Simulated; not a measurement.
## Simulated STM of V(100)-(3x1) missing row: cost of one run

Plane-wave DFT, LDA, built-in PAW; Tersoff-Hamann images, but for the change named below. The cell holds 14 atoms.

The input, input.yaml:

```yaml
crystal:
  lattice:
    - [9.06, 0.0, 0.0]
    - [0.0, 3.02, 0.0]
    - [0.0, 0.0, 23.04]
  atoms:
    - { symbol: V, position: [1.7e-09, 0.0, 0.3689236111] }
    - { symbol: V, position: [0.3333333317, 0.0, 0.3689236111] }
    - { symbol: V, position: [0.6666666667, 0.0, 0.3689236111] }
[... 5 atom lines left out ...]
    - { symbol: V, position: [0.6666666667, 0.0, 0.4979976471] }
    - { symbol: V, position: [0.1666666667, 0.5, 0.5574272955] }
    - { symbol: V, position: [0.495511854, 0.5, 0.5607783923] }
    - { symbol: V, position: [0.8378214793, 0.5, 0.5607783923] }
    - { symbol: V, position: [0.0039858994, 0.0, 0.6118147526] }
    - { symbol: V, position: [0.3293474339, 0.0, 0.6118147526] }
kpoints:
  mp_grid: { grid: [8, 20, 1] }
hamiltonian:
  xc: lda
scf:
  occupations: { method: fermi_dirac, width: 0.05 }
  convergence: { dr2_threshold: 1.0e-09 }
  n_extra_bands: 28
efield:
  axis: 3
  dipole_correction: true
  ramp_position: 0.97
  ramp_width: 0.06
output:
  band_densities: [{ e_range: [-0.7, 0] }, { e_range: [0, 0.7] }]
  write_potential: true
  write_density: true
  volumetric_format: npy
```

The run is started by

```
$ dft run input.yaml --threads 4 --pin off --max-ram 6144MiB --backend cpu --events-out ev --progress --plain --runs-dir out
```

The cutoff in use is 420 eV. For reference, a run of the same kind (14 atoms, 8 k-points, 119 bands and 55,323 plane waves; 16 SCF cycles) took 2.6 min and 4.7 GiB on the same hardware.

Q: Estimate wall time and peak memory on 4 threads of Intel Xeon Platinum 8488C (Sapphire Rapids), shared host.

A cutoff of 420 eV is a sphere of radius 10.5 Å⁻¹, so a cell of 630 Å³ holds about V·G³/6π² = 12,320 plane waves. At two electrons a band, the 182 electrons need 91 bands, and 28 more are carried. Symmetry cuts the 8×20×1 mesh from 160 to 55 points. The run has 55 k-points, 119 bands and 12,213 plane waves. Taking the work of a cycle as k-points × spins × bands × plane waves, that is 1.5 times the reference, or 3.9 min at the reference's 16 cycles. The run needed 13 SCF cycles, which makes it about 3.2 min. One copy of the wavefunctions takes 1.2 GiB at 16 bytes a coefficient, against 0.78 GiB in the reference; grids, projectors and work arrays come on top. Measured: about 2.1 min, with a peak of 4.8 GiB. The run was quicker than this simple count says.

[Logs are printed without paths, hosts, clocks, repeated set-up lines and the standing remarks that a program may print on its own settings, such as how far it seeks lower states.]

[Hosts, paths, dates, database ids (printed as entryN), source tags and the programs' standing remarks are cut or masked in the printed files.]
